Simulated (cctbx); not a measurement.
# A crystallographic session in cctbx: KTl2In3S8

Library: cctbx 2025.11. The data are simulated by the first script.

## 1. Simulate the data

run.py:

```python
from cctbx import adptbx, crystal, miller, sgtbx, xray
from cctbx.array_family import flex
from iotbx.shelx import hklf
from scitbx import matrix
import scitbx.random

cs = crystal.symmetry(unit_cell=(19.347, 4.005, 9.469, 90, 103.63, 90), space_group_symbol='Hall: -C 2y')  # C2/m
atoms = [  # label, site, U (iso, or U11 U22 U33 U12 U13 U23 in A^2), occupancy
    ("Tl1", (0.2131, 0.5, 0.3364), (0.0065, 0.0053, 0.0107, 0.0000, 0.0007, 0.0000), 1),
    ("In1", (0, 0, 0), (0.0134, 0.0125, 0.0138, 0.0000, 0.0033, 0.0000), 1),
    ("In2", (0.1457, 0.5, 0.9032), (0.0162, 0.0160, 0.0153, 0.0000, 0.0044, 0.0000), 1),
    ("K1", (0, 0.5, 0.5), (0.0193, 0.0188, 0.0275, 0.0000, 0.0063, 0.0000), 1),
    ("S1", (0.336, 0.5, 0.5191), (0.0196, 0.0341, 0.0190, 0.0000, 0.0062, 0.0000), 1),
    ("S2", (0.2612, 0.5, 0.8449), (0.0244, 0.0251, 0.0251, 0.0000, 0.0061, 0.0000), 1),
    ("S3", (0.0848, 0.5, 0.128), (0.0179, 0.0174, 0.0163, 0.0000, 0.0049, 0.0000), 1),
    ("S4", (0.4295, 0.5, 0.2111), (0.0217, 0.0234, 0.0148, 0.0000, -0.0036, 0.0000), 1),
]
xs = xray.structure(crystal_symmetry=cs)
for label, site, u, occ in atoms:
    u = adptbx.u_cif_as_u_star(cs.unit_cell(), u) if isinstance(u, tuple) else u
    xs.add_scatterer(xray.scatterer(label, site=site, u=u, occupancy=occ))
xs.set_inelastic_form_factors(0.56087, "sasaki")
xs.show_summary()
p1 = xs.expand_to_p1()
ms = miller.build_set(p1, anomalous_flag=True, d_min=0.7)
flex.set_random_seed(458572)
scitbx.random.set_random_seed(458572)
ms = ms.select(flex.random_double(ms.size()) < 0.8)
i = ms.structure_factors_from_scatterers(p1, algorithm="direct").f_calc().as_intensity_array().data()
i = i * 70000 / flex.max(i)
sig = flex.sqrt(i + flex.pow2(0.015 * i) + 2 ** 2)
noise = scitbx.random.variate(scitbx.random.normal_distribution())(i.size())
data = ms.array(data=i + sig * noise, sigmas=sig).set_observation_type_xray_intensity()
with open("data.hkl", "w") as f:
    data.export_as_shelx_hklf(f)
print("reflections written:", data.size(), " <I/sigma> = %.1f" % flex.mean(data.data() / data.sigmas()))
for h, a, b in list(data.sort("data"))[:12]:
    print("%4d%4d%4d %9.1f %7.1f" % (h + (a, b)))
```

```console
$ python run.py
```

```text
Number of scatterers: 8
At special positions: 8
Unit cell: (19.347, 4.005, 9.469, 90, 103.63, 90)
Space group: C 1 2/m 1 (No. 12)
reflections written: 6959  <I/sigma> = 16.5
   0   2   0   71477.3  1082.8
   0  -2   0   69186.1  1082.8
   9   1  -1   50531.5   777.1
  -9  -1   1   48461.4   777.1
   9  -1  -1   47776.5   777.1
  -8   0  -1   38085.9   598.3
   8   0   1   37817.3   598.3
  -5   1  -1   37094.3   589.6
  -5  -1  -1   36964.7   589.6
   5   1   1   36931.6   589.6
  -2   0  -2   34516.4   547.3
   2   0   2   34359.9   547.3
```

It took 0.39 s on 1 thread of Arm Neoverse N1, with other jobs on the host, peak memory 0.07 GiB.

## 2. Refinement (right model, isotropic)

run.py:

```python
import math
from cctbx import adptbx, crystal, maptbx, sgtbx, xray
from cctbx.array_family import flex
from cctbx.xray import observations
from iotbx.shelx import hklf
from scitbx.lstbx import normal_eqns_solving
from smtbx import absolute_structure, utils
from smtbx.refinement import constraints, least_squares

cs = crystal.symmetry(unit_cell=(19.347, 4.005, 9.469, 90, 103.63, 90), space_group_symbol='Hall: -C 2y')  # C2/m
atoms = [  # label, site, U (iso, or U11 U22 U33 U12 U13 U23 in A^2), occupancy
    ("Tl1", (0.2133, 0.5, 0.3377), 0.0200, 1),
    ("In1", (0, 0, 0), 0.0200, 1),
    ("In2", (0.1465, 0.5, 0.9069), 0.0200, 1),
    ("K1", (0, 0.5, 0.5), 0.0200, 1),
    ("S1", (0.3382, 0.5, 0.5264), 0.0200, 1),
    ("S2", (0.26, 0.5, 0.8443), 0.0200, 1),
    ("S3", (0.0869, 0.5, 0.1251), 0.0200, 1),
    ("S4", (0.4268, 0.5, 0.2092), 0.0200, 1),
]
xs = xray.structure(crystal_symmetry=cs)
for label, site, u, occ in atoms:
    u = adptbx.u_cif_as_u_star(cs.unit_cell(), u) if isinstance(u, tuple) else u
    xs.add_scatterer(xray.scatterer(label, site=site, u=u, occupancy=occ))
xs.set_inelastic_form_factors(0.56087, "sasaki")
raw = hklf.reader(file_name="data.hkl").as_miller_arrays(crystal_symmetry=cs, anomalous=True)[0]
merged = raw.eliminate_sys_absent().merge_equivalents()
fo2 = merged.array().set_observation_type_xray_intensity()
print("Rint %.3f, %d unique reflections to %.2f A" % (merged.r_int(), fo2.size(), fo2.d_min()))
for sc in xs.scatterers():
    sc.flags.set_grad_site(True)
    sc.flags.set_grad_u_aniso(sc.flags.use_u_aniso())
    sc.flags.set_grad_u_iso(sc.flags.use_u_iso())
obs = fo2.as_xray_observations()
extra = {}
rep = constraints.reparametrisation(xs, [], utils.connectivity_table(xs), **extra)
ls = least_squares.crystallographic_ls(obs, rep, weighting_scheme=least_squares.mainstream_shelx_weighting(a=0, b=0))
print("cycle     R1     wR2    GooF  max shift (A)")
for cycle in range(8):
    ls.build_up()
    r1, wr2, goof = ls.r1_factor(cutoff_factor=2)[0], ls.wR2(), ls.goof()
    old = xs.sites_cart()
    normal_eqns_solving.levenberg_marquardt_iterations(ls, n_max_iterations=3, tau=1e-06, step_threshold=1e-7)
    big = flex.max((xs.sites_cart() - old).norms())
    print("%4d %7.4f %7.4f %7.3f %9.5f" % (cycle + 1, r1, wr2, goof, big))
    ls.build_up(objective_only=True)
    if abs(ls.wR2() - wr2) < 5e-5 and big < 5e-4:
        break
ls.build_up()
print("final R1 %.4f wR2 %.4f GooF %.3f  parameters %d  data/parameter %.1f" % (ls.r1_factor(cutoff_factor=2)[0], ls.wR2(), ls.goof(), ls.n_parameters, fo2.size() / ls.n_parameters))
cov = ls.covariance_matrix_and_annotations()
su = dict(zip(cov.annotations, (math.sqrt(max(v, 0)) for v in cov.matrix.matrix_packed_u_diagonal())))
a2 = cs.unit_cell().reciprocal_parameters()[0] ** -2
print("atom        x        y        z      Ueq    occ   su(xyz)  su(Uiso or U11)")
for sc in xs.scatterers():
    s = max(su.get(sc.label + k, 0) for k in (".x", ".y", ".z"))
    npd = "" if sc.is_positive_definite_u(cs.unit_cell()) else "  NPD"
    print("%-5s %8.5f %8.5f %8.5f %8.4f %6.3f %8.5f %7.4f%s" % ((sc.label,) + sc.site + (sc.u_iso_or_equiv(cs.unit_cell()), sc.occupancy, s, su.get(sc.label + ".uiso", su.get(sc.label + ".u11", 0) * a2), npd)))
fo = fo2.f_sq_as_f()
fc = fo.structure_factors_from_scatterers(xs, algorithm="direct").f_calc()
diff = fo.f_obs_minus_f_calc(1 / math.sqrt(ls.scale_factor()), fc).average_bijvoet_mates()
m = diff.fft_map(symmetry_flags=maptbx.use_space_group_symmetry, resolution_factor=0.25).apply_volume_scaling()
print("difference map: max %.2f min %.2f rms %.2f" % (m.statistics().max(), m.statistics().min(), m.statistics().sigma()))
peaks = m.peak_search(parameters=maptbx.peak_search_parameters(min_distance_sym_equiv=0.6, max_clusters=6)).all()
near = xs.closest_distances(peaks.sites(), distance_cutoff=4)
sps = cs.special_position_settings(min_distance_sym_equiv=0.5)
for k, (x, h) in enumerate(zip(peaks.sites(), peaks.heights())):
    ss = sps.site_symmetry(x)
    print("Q%-3d %7.4f %7.4f %7.4f %4d %7.2f  %.2f A from %s" % ((k + 1,) + tuple(t % 1 for t in ss.exact_site()) + (ss.multiplicity(), h, near.smallest_distances[k], xs.scatterers()[near.i_seqs[k]].label)))
```

```console
$ python run.py
```

```text
Rint 0.014, 1218 unique reflections to 0.70 A
cycle     R1     wR2    GooF  max shift (A)
   1  0.1498  0.3551  20.768   0.07220
   2  0.0320  0.0865   5.061   0.00017
final R1 0.0320 wR2 0.0865 GooF 5.061  parameters 20  data/parameter 60.9
atom        x        y        z      Ueq    occ   su(xyz)  su(Uiso or U11)
Tl1    0.21308  0.50000  0.33642   0.0080  1.000  0.00003  0.0001
In1    0.00000  0.00000  0.00000   0.0130  1.000  0.00000  0.0002
In2    0.14570  0.50000  0.90314   0.0156  1.000  0.00008  0.0002
K1     0.00000  0.50000  0.50000   0.0214  1.000  0.00000  0.0007
S1     0.33599  0.50000  0.51911   0.0237  1.000  0.00034  0.0006
S2     0.26096  0.50000  0.84534   0.0247  1.000  0.00035  0.0006
S3     0.08472  0.50000  0.12793   0.0168  1.000  0.00030  0.0005
S4     0.42953  0.50000  0.21089   0.0214  1.000  0.00033  0.0005
difference map: max 10.27 min -6.54 rms 0.42
Q1    0.2177  0.5000  0.2956    4   10.50  0.42 A from Tl1
Q2    0.2094  0.5000  0.3790    4   10.29  0.43 A from Tl1
Q3    0.0869  0.0000  0.7644    4    2.55  0.44 A from S4
Q4    0.1639  0.1141  0.4803    8    2.50  0.46 A from S1
Q5    0.0521  0.0000  0.8104    4    2.13  0.45 A from S4
Q6    0.9972  0.5000  0.4481    4    2.08  0.48 A from K1
```

Time: 0.55 s.

Figures of merit this high mean that the model is still wrong or incomplete.

## 3. Refinement (right model, anisotropic)

run.py, as its changes from the last script of this kind:

```diff
@@ -12,8 +12,8 @@
-    ("Tl1", (0.2133, 0.5, 0.3377), 0.0200, 1),
-    ("In1", (0, 0, 0), 0.0200, 1),
-    ("In2", (0.1465, 0.5, 0.9069), 0.0200, 1),
-    ("K1", (0, 0.5, 0.5), 0.0200, 1),
-    ("S1", (0.3382, 0.5, 0.5264), 0.0200, 1),
-    ("S2", (0.26, 0.5, 0.8443), 0.0200, 1),
-    ("S3", (0.0869, 0.5, 0.1251), 0.0200, 1),
-    ("S4", (0.4268, 0.5, 0.2092), 0.0200, 1),
+    ("Tl1", (0.21308, 0.5, 0.33642), 0.0080, 1),
+    ("In1", (0, 0, 0), 0.0130, 1),
+    ("In2", (0.1457, 0.5, 0.90314), 0.0156, 1),
+    ("K1", (0, 0.5, 0.5), 0.0214, 1),
+    ("S1", (0.33599, 0.5, 0.51911), 0.0237, 1),
+    ("S2", (0.26096, 0.5, 0.84534), 0.0247, 1),
+    ("S3", (0.08472, 0.5, 0.12793), 0.0168, 1),
+    ("S4", (0.42953, 0.5, 0.21089), 0.0214, 1),
@@ -25,0 +26 @@
+xs.convert_to_anisotropic()
```

```console
$ python run.py
```

```text
Rint 0.014, 1218 unique reflections to 0.70 A
cycle     R1     wR2    GooF  max shift (A)
   1  0.0321  0.0866   5.114   0.00720
   2  0.0067  0.0157   0.930   0.00004
final R1 0.0067 wR2 0.0157 GooF 0.930  parameters 44  data/parameter 27.7
atom        x        y        z      Ueq    occ   su(xyz)  su(Uiso or U11)
Tl1    0.21310  0.50000  0.33640   0.0077  1.000  0.00001  0.0000
In1    0.00000  0.00000  0.00000   0.0132  1.000  0.00000  0.0001
In2    0.14569  0.50000  0.90320   0.0157  1.000  0.00002  0.0001
K1     0.00000  0.50000  0.50000   0.0218  1.000  0.00000  0.0003
S1     0.33600  0.50000  0.51909   0.0241  1.000  0.00006  0.0002
S2     0.26116  0.50000  0.84478   0.0247  1.000  0.00007  0.0003
S3     0.08477  0.50000  0.12791   0.0170  1.000  0.00006  0.0002
S4     0.42950  0.50000  0.21105   0.0212  1.000  0.00006  0.0003
difference map: max 0.42 min -0.39 rms 0.09
Q1    0.1286  0.0000  0.5141    4    0.44  0.82 A from S1
Q2    0.0503  0.0000  0.6935    4    0.37  0.90 A from S4
Q3    0.0000  0.0000  0.5000    2    0.36  2.00 A from K1
Q4    0.1418  0.5000  0.5428    4    0.33  2.16 A from S1
Q5    0.2117  0.3131  0.7196    8    0.32  1.53 A from S2
Q6    0.9974  0.0000  0.2975    4    0.32  1.37 A from S4
```

Time: 0.55 s.

## 4. Refinement

run.py, as its changes from the last script of this kind:

```diff
@@ -19,0 +20 @@
+    ("S5", (0.229, 0.287, 0.565), 0.0300, 1),
@@ -26 +26,0 @@
-xs.convert_to_anisotropic()
@@ -40 +40 @@
-for cycle in range(8):
+for cycle in range(12):
```

```console
$ python run.py
```

```text
Rint 0.014, 1218 unique reflections to 0.70 A
cycle     R1     wR2    GooF  max shift (A)
   1  0.1314  0.3330  19.511   0.21585
   2  0.0480  0.1401   8.209   0.48587
   3  0.0361  0.1031   6.038   0.96110
   4  0.0351  0.0982   5.753   0.66742
   5  0.0349  0.0958   5.615   0.22959
   6  0.0350  0.0956   5.600   0.08247
   7  0.0350  0.0955   5.598   0.03231
   8  0.0351  0.0955   5.597   0.01323
   9  0.0351  0.0955   5.597   0.00853
  10  0.0351  0.0955   5.597   0.00466
  11  0.0351  0.0955   5.597   0.00255
  12  0.0351  0.0955   5.597   0.00140
final R1 0.0351 wR2 0.0955 GooF 5.597  parameters 24  data/parameter 50.8
atom        x        y        z      Ueq    occ   su(xyz)  su(Uiso or U11)
Tl1    0.21308  0.50000  0.33641   0.0080  1.000  0.00004  0.0001
In1    0.00000  0.00000  0.00000   0.0130  1.000  0.00000  0.0002
In2    0.14570  0.50000  0.90314   0.0156  1.000  0.00009  0.0002
K1     0.00000  0.50000  0.50000   0.0214  1.000  0.00000  0.0007
S1     0.33597  0.50000  0.51921   0.0236  1.000  0.00038  0.0006
S2     0.26099  0.50000  0.84527   0.0247  1.000  0.00039  0.0007
S3     0.08474  0.50000  0.12803   0.0168  1.000  0.00033  0.0005
S4     0.42956  0.50000  0.21092   0.0214  1.000  0.00036  0.0006
S5     0.10740  0.25078  0.60304   1.0000  1.000  0.01806  0.1006
difference map: max 10.41 min -6.38 rms 0.49
Q1    0.2177  0.5000  0.2956    4   10.63  0.42 A from Tl1
Q2    0.2094  0.5000  0.3790    4   10.50  0.43 A from Tl1
Q3    0.1643  0.1146  0.4798    8    2.43  0.46 A from S1
Q4    0.0867  0.0000  0.7655    4    2.41  0.43 A from S4
Q5    0.0519  0.0000  0.8112    4    2.20  0.46 A from S4
Q6    0.9974  0.5000  0.4480    4    1.98  0.48 A from K1
```

Time: 0.99 s.

This run holds a fault made on purpose: spurious atom: S5.

## 5. Refinement

run.py, as its changes from the last script of this kind:

```diff
@@ -20 +19,0 @@
-    ("S5", (0.229, 0.287, 0.565), 0.0300, 1),
@@ -26 +25,2 @@
-xs.set_inelastic_form_factors(0.56087, "sasaki")
+xs.set_inelastic_form_factors(1.54184, "sasaki")
+xs.convert_to_anisotropic()
```

```console
$ python run.py
```

```text
Rint 0.014, 1218 unique reflections to 0.70 A
cycle     R1     wR2    GooF  max shift (A)
   1  0.0670  0.1740  10.280   0.00864
   2  0.0184  0.0563   3.329   0.00025
final R1 0.0184 wR2 0.0563 GooF 3.329  parameters 44  data/parameter 27.7
atom        x        y        z      Ueq    occ   su(xyz)  su(Uiso or U11)
Tl1    0.21310  0.50000  0.33640   0.0059  1.000  0.00002  0.0001
In1    0.00000  0.00000  0.00000   0.0174  1.000  0.00000  0.0003
In2    0.14569  0.50000  0.90315   0.0200  1.000  0.00006  0.0002
K1     0.00000  0.50000  0.50000   0.0245  1.000  0.00000  0.0011
S1     0.33598  0.50000  0.51906   0.0267  1.000  0.00023  0.0009
S2     0.26115  0.50000  0.84460   0.0270  1.000  0.00024  0.0010
S3     0.08478  0.50000  0.12754   0.0196  1.000  0.00020  0.0008
S4     0.42956  0.50000  0.21099   0.0238  1.000  0.00021  0.0009
difference map: max 2.13 min -2.49 rms 0.27
Q1    0.2231  0.5000  0.3512    4    2.14  0.21 A from Tl1
Q2    0.1188  0.3930  0.8167    8    0.86  0.96 A from In2
Q3    0.0625  0.3502  0.0517    8    0.81  0.96 A from S3
Q4    0.0429  0.0000  0.0816    4    0.78  0.99 A from In1
Q5    0.1446  0.0000  0.0084    4    0.71  2.02 A from S2
Q6    0.2033  0.0000  0.0867    4    0.70  0.83 A from S2
```

Time: 0.56 s.

This run holds a fault made on purpose: dispersion terms of the wrong wavelength.

## 6. Refinement

run.py, as its changes from the last script of this kind:

```diff
@@ -15 +14,0 @@
-    ("K1", (0, 0.5, 0.5), 0.0214, 1),
@@ -25 +24 @@
-xs.set_inelastic_form_factors(1.54184, "sasaki")
+xs.set_inelastic_form_factors(0.56087, "sasaki")
```

```console
$ python run.py
```

```text
Rint 0.014, 1218 unique reflections to 0.70 A
cycle     R1     wR2    GooF  max shift (A)
   1  0.0962  0.2198  12.965   0.02832
   2  0.0922  0.1960  11.559   0.00029
final R1 0.0922 wR2 0.1960 GooF 11.559  parameters 40  data/parameter 30.4
atom        x        y        z      Ueq    occ   su(xyz)  su(Uiso or U11)
Tl1    0.21309  0.50000  0.33632   0.0067  1.000  0.00008  0.0004
In1    0.00000  0.00000  0.00000   0.0119  1.000  0.00000  0.0010
In2    0.14569  0.50000  0.90322   0.0142  1.000  0.00019  0.0008
S1     0.33606  0.50000  0.51919   0.0229  1.000  0.00077  0.0030
S2     0.26068  0.50000  0.84409   0.0240  1.000  0.00085  0.0031
S3     0.08474  0.50000  0.12792   0.0156  1.000  0.00068  0.0026
S4     0.42971  0.50000  0.21398   0.0232  1.000  0.00072  0.0033
difference map: max 62.47 min -1.71 rms 1.15
Q1    0.0000  0.5000  0.5000    2   62.47  3.39 A from S4
Q2    0.2137  0.5000  0.3416    4   11.12  0.05 A from Tl1
Q3    0.0736  0.0000  0.8159    4    7.17  0.27 A from S4
Q4    0.0000  0.0000  0.0000    2    3.56  0.00 A from In1
Q5    0.1450  0.5000  0.8986    4    3.10  0.04 A from In2
Q6    0.2269  0.0000  0.1386    4    2.01  0.26 A from S2
```

It took 0.56 s on 1 thread of Arm Neoverse N1, with other jobs on the host, peak memory 0.09 GiB.

This run holds a fault made on purpose: atom left out: K1.

[Logs are printed without paths, hosts, clocks, repeated set-up lines and the standing remarks that a program may print on its own settings, such as how far it seeks lower states.]
